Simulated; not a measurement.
**Quasiparticle gap of TeWS (2H monolayer (Janus))**

Aim: the quasiparticle gap of TeWS (2H monolayer (Janus)), starting from HSE06.

Calculated with the unnamed code; HSE06, then G0W0 on it, plane waves, PAW.

### 1. The structure

The cell holds 3 atoms: 1 W, 1 S and 1 Te. Cell: a = 3.317 Å, b = 3.317 Å, c = 30.000 Å, α = 90.0°, β = 90.0°, γ = 120.0°. Vacuum lies along c.

The structure was relaxed with PBEsol. The runs that relaxed it are not among those shown. Spin-orbit coupling is left out unless a step names it. The Coulomb interaction is cut off across the vacuum.

The logs state that the PAW files were generated under PBE.

### 2. The starting point: HSE06

HSE06 mixes in a quarter of exact exchange at short range.

This step: DFT, HSE06, plane waves, PAW; PAW set soft_1.

Input file input.yaml:

```yaml
crystal:
  lattice:
    - [3.3167093228, 0.0, 0.0]
    - [-1.6583546614, 2.8723545305, 0.0]
    - [0.0, 0.0, 30.0]
  atoms:
    - { symbol: W, position: [0.3333333333, 0.6666666667, 0.5071411286] }
    - { symbol: S, position: [0.6666666667, 0.3333333333, 0.5563709437] }
    - { symbol: Te, position: [0.6666666667, 0.3333333333, 0.4436290563] }
  periodic: [true, true, false]
kpoints:
  mp_grid: { grid: [6, 6, 1] }
  band_path:
    path:
      - [0.0, 0.0, 0.0]
      - [0.5, 0.0, 0.0]
      - [0.3333333333, 0.3333333333, 0.0]
      - [0.2, 0.2, 0.0]
    npoints: 1
hamiltonian:
  xc: hse06
  pseudopotentials: { kind: paw, paw: { folder: soft_1 } }
scf:
  occupations: { method: fixed }
  n_extra_bands: 5
  convergence: { dr2_threshold: 1.0e-10 }
output:
  eigenvalues: true
```

On the command line:

```
$ dft run input.yaml --threads 4 --pin off --max-ram 17510MiB --backend cpu --events-out ev --progress --plain --runs-dir out
```

Numbers of over 12 decimals in the logs are rounded to 6 here.

The program printed:

```text
scf.n_extra_bands = 5 over 18 filled bands (N_el = 36.0): the run solves 23 bands
Engine: dft, aarch64-unknown-linux-gnu
Pseudopotentials: kind: paw
Pseudopotential: W, paw, valence charge 14, recommended cutoff 420 eV (normal), soft_1/W.paw
Pseudopotential: S, paw, valence charge 6, recommended cutoff 420 eV (normal), soft_1/S.paw
Pseudopotential: Te, paw, valence charge 16, recommended cutoff 420 eV (normal), soft_1/Te.paw
Functional definition: HSE06
  parameter a = 0.25
  parameter omega = 0.11/bohr
  exchange = pbe_x - a*pbe_x_sr(omega) + a*exact_x_sr(omega)
  correlation = pbe_c
davidson cushion auto → on  (no smearing: the cushion is to keep the highest requested band from converging to the state above it; pin scf.eigensolver.cushion to override)
Crystal: 3 atoms, lattice volume = 285.803 Å³
Basis set: ecut = 420 eV, 5657 PW (Γ)
Bands: 23, of which v1, the nominal top of the filled ones, is band 18 counted from 1 (17 counted from 0)
Symmetry: 6 space group operations
Space group: P3m1 (ITA 156), of the structure as read, at distance tolerance 6.6e-5 Å
k-points: 7 of 36 (time reversal used)
Non-local potential: W, projectors of the file, l = 0: 3, l = 1: 2, l = 2: 2, l = 3: 1
Non-local potential: S, projectors of the file, l = 0: 2, l = 1: 2, l = 2: 1
Non-local potential: Te, projectors of the file, l = 0: 2, l = 1: 2, l = 2: 2, l = 3: 1
PAW form: soft (Blöchl's): semilocal exchange-correlation on the pseudo side does not see the compensation charge
PAW frozen core: W, regenerated for the run's functional, and the local potential with it (the file was generated under x = pbe(κ = 0.804, μ = 0.219515), c = pbe(β = 0.066725))
PAW frozen core: S, regenerated for the run's functional, and the local potential with it (the file was generated under x = pbe(κ = 0.804, μ = 0.219515), c = pbe(β = 0.066725))
PAW frozen core: Te, regenerated for the run's functional, and the local potential with it (the file was generated under x = pbe(κ = 0.804, μ = 0.219515), c = pbe(β = 0.066725))
PAW one-centre angular grid: W, 590 points (default); XC on 64 Gauss nodes
PAW one-centre angular grid: S, 110 points (default); XC on 64 Gauss nodes
PAW one-centre angular grid: Te, 590 points (default); XC on 64 Gauss nodes
Initial density: superposition of atomic densities (neutral atoms: chi_scale 0, normalization atom)
Initial wavefunctions: pseudopotential atomic-orbital guess
Functional: x = pbe(κ = 0.804, μ = 0.219515), c = pbe(β = 0.066725), warm-up for x = pbe(κ = 0.804, μ = 0.219515) + 0.25 (exact − pbe) at short range (hse, ω = 0.207870 Å⁻¹), c = pbe(β = 0.066725); HSE06 as pw.x's `hse` composes it (authors' and Libxc's form: `xc: wpbeh`)
iter 1 solved again at ethr=9.06e-3 eV; its pass at ethr=1.00e-1 eV (dr2=3.26e0 eV) is discarded
SCF iter   1: F=—  HF=-18269.627755 eV  |F-HF|=—  |Δ(HF+E_count)|=         —  Δρ=1.78e-2  dr2=3.41e0  ethr=9.06e-3  ⟨swp⟩=3.9  Hψ=879  notcnv=0
preconditioner: auto → none  [insulator: Δε(μ)=1.443 eV  Ē_g=8.804 eV  n_scr=18 (ndim 8)  ℏωp=9.3 eV  f_vac=0.748]
SCF iter   2: F=—  HF=-18275.182384 eV  |F-HF|=—  |Δ(HF+E_count)|=    5.55e0  Δρ=4.14e-2  dr2=1.64e2  ethr=9.06e-3  ⟨swp⟩=8.0  Hψ=580  notcnv=0  defer=11  recentre
SCF iter   3: F=—  HF=-18269.482044 eV  |F-HF|=—  |Δ(HF+E_count)|=    5.70e0  Δρ=1.48e-2  dr2=2.76e0  ethr=9.06e-3  ⟨swp⟩=6.0  Hψ=493  notcnv=0  defer=1
SCF iter   4: F=—  HF=-18269.277550 eV  |F-HF|=—  |Δ(HF+E_count)|=   2.04e-1  Δρ=1.24e-2  dr2=8.44e-1  ethr=7.66e-3  ⟨swp⟩=2.0  Hψ=357  notcnv=0
iter 5 solved again at ethr=1.88e-4 eV; its pass at ethr=2.34e-3 eV (dr2=6.76e-2 eV) is discarded
SCF iter   5: F=—  HF=-18269.131955 eV  |F-HF|=—  |Δ(HF+E_count)|=   1.46e-1  Δρ=5.26e-3  dr2=6.72e-2  ethr=1.88e-4  ⟨swp⟩=3.4  Hψ=800  notcnv=0
SCF iter   6: F=—  HF=-18269.122998 eV  |F-HF|=—  |Δ(HF+E_count)|=   8.96e-3  Δρ=2.68e-3  dr2=3.44e-2  ethr=1.87e-4  ⟨swp⟩=3.0  Hψ=368  notcnv=0
SCF iter   7: F=—  HF=-18269.119333 eV  |F-HF|=—  |Δ(HF+E_count)|=   3.67e-3  Δρ=6.97e-4  dr2=2.27e-3  ethr=9.55e-5  ⟨swp⟩=3.9  Hψ=387  notcnv=0
SCF iter   8: F=—  HF=-18269.119216 eV  |F-HF|=—  |Δ(HF+E_count)|=   1.17e-4  Δρ=3.88e-4  dr2=1.21e-3  ethr=6.30e-6  ⟨swp⟩=4.0  Hψ=443  notcnv=0
[...]
SCF 1 stopped early in 9 iterations: F = -18269.119053 eV  dr2 = 1.79e-4
  greatest PAW one-centre occupation: 0.999 electrons in one spin orbital (limit 2), on the W atom at site 0 (counted from 0), in its partial waves of l = 0
Initial density: handed on by an earlier stage of this run
Initial wavefunctions: those handed on with the density
Functional: x = pbe(κ = 0.804, μ = 0.219515) + 0.25 (exact − pbe) at short range (hse, ω = 0.207870 Å⁻¹), c = pbe(β = 0.066725); HSE06 as pw.x's `hse` composes it (authors' and Libxc's form: `xc: wpbeh`)
Exchange kernel: α = 0.2500, screened, ω = 0.2079 Å⁻¹, Wigner–Seitz truncation, v(0) = 1045.3297 eV·Å³, q-mesh 6×6×1, nearest image of the exchange supercell L = 19.90 Å, pair-density grid 18×18×128, without the augmentation charges, whose exchange is taken in its separable form by FFT convolution over the k-point mesh (sized by the pseudopotential files, 20×20×216 at the most), smooth part of the exact exchange by density-matrix convolution
Frozen-core exchange: fock
[...]
preconditioner: auto → none  [insulator: Δε(μ)=1.888 eV  Ē_g=9.754 eV  n_scr=18 (ndim 8)  ℏωp=9.3 eV  f_vac=0.754]
[...]
SCF iter  10: F=-18274.992347 eV  HF=-18274.992347 eV  |F-HF|=1.99e-8  |Δ(HF+E_count)|=   1.11e-6  Δρ=4.20e-6  dr2=1.59e-6  ethr=2.72e-8  ⟨swp⟩=4.1  Hψ=402  notcnv=0  defer=3
SCF 2 stopped early in 10 iterations: F = -18274.992347 eV  dr2 = 1.59e-6
  greatest PAW one-centre occupation: 1.000 electrons in one spin orbital (limit 2), on the W atom at site 0 (counted from 0), in its partial waves of l = 0
hybrid outer 1: dexx = +7.323e-3 eV, tail = 2.79e-5 eV
Exchange kernel: α = 0.2500, screened, ω = 0.2079 Å⁻¹, Wigner–Seitz truncation, v(0) = 1045.3297 eV·Å³, q-mesh 6×6×1, nearest image of the exchange supercell L = 19.90 Å, pair-density grid 18×18×128, without the augmentation charges, whose exchange is taken in its separable form by FFT convolution over the k-point mesh (sized by the pseudopotential files, 20×20×216 at the most), smooth part of the exact exchange by density-matrix convolution
Frozen-core exchange: fock
SCF iter   1: F=—  HF=-18274.992378 eV  |F-HF|=—  |Δ(HF+E_count)|=         —  Δρ=2.39e-5  dr2=1.20e-6  ethr=3.87e-7  ⟨swp⟩=4.0  Hψ=382  notcnv=0
preconditioner: auto → none  [insulator: Δε(μ)=1.889 eV  Ē_g=9.728 eV  n_scr=18 (ndim 8)  ℏωp=9.3 eV  f_vac=0.755]
SCF iter   2: F=—  HF=-18274.992378 eV  |F-HF|=—  |Δ(HF+E_count)|=   2.83e-8  Δρ=1.17e-5  dr2=1.88e-7  ethr=2.57e-9  ⟨swp⟩=5.4  Hψ=535  notcnv=0  defer=2
SCF iter   3: F=—  HF=-18274.992378 eV  |F-HF|=—  |Δ(HF+E_count)|=   2.49e-7  Δρ=2.95e-6  dr2=1.73e-7  ethr=4.15e-10  ⟨swp⟩=5.0  Hψ=478  notcnv=0  defer=5
SCF iter   4: F=—  HF=-18274.992378 eV  |F-HF|=—  |Δ(HF+E_count)|=   1.91e-8  Δρ=8.51e-7  dr2=2.70e-8  ethr=4.15e-10  ⟨swp⟩=3.9  Hψ=416  notcnv=0  defer=2
iter 5 solved again at ethr=1.33e-12 eV; its pass at ethr=6.42e-11 eV (dr2=4.79e-10 eV) is discarded
SCF iter   5: F=—  HF=-18274.992378 eV  |F-HF|=—  |Δ(HF+E_count)|=   2.50e-9  Δρ=2.08e-7  dr2=9.20e-10  ethr=1.37e-12 (applied; sched 1.33e-12)  ⟨swp⟩=4.4  Hψ=894  notcnv=0  defer=1
eigensolver tolerance schedule: the retry pair's looser diagonalisation over-reported the residual by 0.19 of it (diagonalisation noise at 0.19 of the residual, at the tolerance the schedule requests for it); recorded, not acted on — ethr = c·dr2/N_el stays at c = 1.0e-1
SCF iter   6: F=—  HF=-18274.992378 eV  |F-HF|=—  |Δ(HF+E_count)|=   4.32e-9  Δρ=3.39e-7  dr2=5.42e-10  ethr=1.65e-12 (applied; sched 1.12e-12)  ⟨swp⟩=6.4  Hψ=607  notcnv=0  defer=4
SCF iter   7: F=—  HF=-18274.992378 eV  |F-HF|=—  |Δ(HF+E_count)|=  8.00e-11  Δρ=1.03e-7  dr2=1.27e-10  ethr=1.22e-12 (applied; sched 1.12e-12)  ⟨swp⟩=3.9  Hψ=437  notcnv=0  defer=2
SCF iter   8: F=-18274.992378 eV  HF=-18274.992378 eV  |F-HF|=1.82e-11  |Δ(HF+E_count)|=  1.82e-11  Δρ=2.95e-8  dr2=3.74e-11  ethr=1.00e-12  ⟨swp⟩=3.3  Hψ=366  notcnv=0
SCF 3 converged in 8 iterations: F = -18274.992378 eV  dr2 = 3.74e-11
hybrid outer 2: dexx = +4.561e-7 eV, tail = 1.50e-8 eV, Δε = 1.28e-3 eV (about 3.93e-5 eV left of the loop's levels)
NSCF: frozen V_eff on 4 k-points
hybrid SCF converged: 2 outer / 18 inner (+9 warm-up), last move |dexx| = 4.56e-7 eV, tail = 1.50e-8 eV
Stability not checked: this state was not tested for a lower state beside it, because the functional holds exact exchange (a hybrid, or Hartree-Fock), whose exchange loop this test does not read (fock_operator; see scf.lower_state_search)
Free energy (F): -18274.992378 eV
Frozen-core exchange: fock
Harris-Foulkes:  -18274.992378 eV  (|F-HF|=1.82e-11)
Internal energy: -18274.992378 eV  (E = F + TS)
E sigma→0 (E₀):  -18274.992378 eV
Fermi energy:    -5.414454 eV
--- Per-component energies (eV) ---
  E_band       = -1091.561747
  E_kinetic    = 699.769179
  E_local      = -75187.982313  (includes V_loc(G=0)·N_el)
  E_nonlocal   = 75.852541
  E_hartree    = 37187.697495
  E_xc         = -383.281652
  E_vxc        = -332.610806  (∫ρ·V_xc dr)
  E_exx        = -97.270148  (= α·E_x^exact, valence–valence)
  E_paw        = -13862.304580  (= ΣΔE_a)
  E_vpaw       = -527.445722  (= ΣTr[D̂ρ^β])
  E_aug_tail   = 0.000234  (compensation charges beyond the density's cutoff)
  E_ewald      = 33295.724253
  E_core_change = -3.197386  (= ΣΔE_core)
  E_smearing   = -0.000000  (= −TS)
  E_closure    = -0.000000  (closes the sum)
  Σ components = -18274.992378   (vs F -18274.992378, Δ=-3.64e-12)
--- Band table (eV; the first three rows and the last of 7) ---
  k-point 0: bands = [... 14 lower, -8.5636, -6.4000, -6.4000, -5.4145, -1.9282, -1.9282, -1.3013, -0.8465, ... 1 higher]
  k-point 1: bands = [... 14 lower, -8.5174, -7.1959, -6.6982, -5.7537, -2.7287, -1.9862, -1.9619, -0.9224, ... 1 higher]
  k-point 2: bands = [... 14 lower, -8.8535, -7.9049, -6.6615, -6.4676, -3.2232, -2.5600, -1.2341, -0.3759, ... 1 higher]
  k-point 6: bands = [... 14 lower, -9.6111, -9.3918, -7.9684, -5.6770, -3.5046, -2.3160, -1.2166, 0.1358, ... 1 higher]
  the weakly bound empty levels are not read free of the cell's end (exact_exchange)
```

Elapsed: 52 s, on 4 threads of Arm Neoverse V2, shared host; peak memory 3.9 GiB.

In the SCF lines HF is the Harris–Foulkes energy and dr2 the Hartree energy of the density residual, in eV; the loop may stop once dr2 is under the threshold and the program's other checks hold. Hψ counts applications of the Hamiltonian.

Numbers from this step:

| Property | Result |
| --- | --- |
| gap | 1.851 eV |
| valence top at | Γ |
| conduction bottom at | k = (0.200, 0.200, 0.000) |
| least direct gap | 2.172 eV |
| cell height | 30.00 Å |
| thickness between outer atoms | 3.382 Å |
| ionisation potential (top face) | 6.172 eV |
| electron affinity (top face) | 4.321 eV |
| exact-exchange fraction | 0.25 |

Over mesh and listed points the gap is 1.851 eV, from k = Γ to k = (0.200, 0.200, 0.000). The least direct gap found is 2.172 eV, at k = (0.333, 0.333, 0.000). On the 6×6×1 mesh alone the same run gives 1.888 eV, so that mesh misses an edge of HSE06: 1.888 − 1.851 = +0.037 eV.

(Part 1 of 2 ends here.)

[Paths, hosts, dates, memory and timing lines, banners, echoed tables and standing remarks are left out of the program output.]

[Logs are printed without paths, hosts, clocks, repeated set-up lines and the standing remarks that a program may print on its own settings, such as how far it seeks lower states.]

[Runs of the session that timed out or met a known fault of the program may be left out.]

[Cells called generated may have been cut or substituted from an entry of the Crystallography Open Database or the Materials Project.]

[Hosts, paths, dates, database ids (printed as entryN), source tags and the programs' standing remarks are cut or masked in the printed files.]
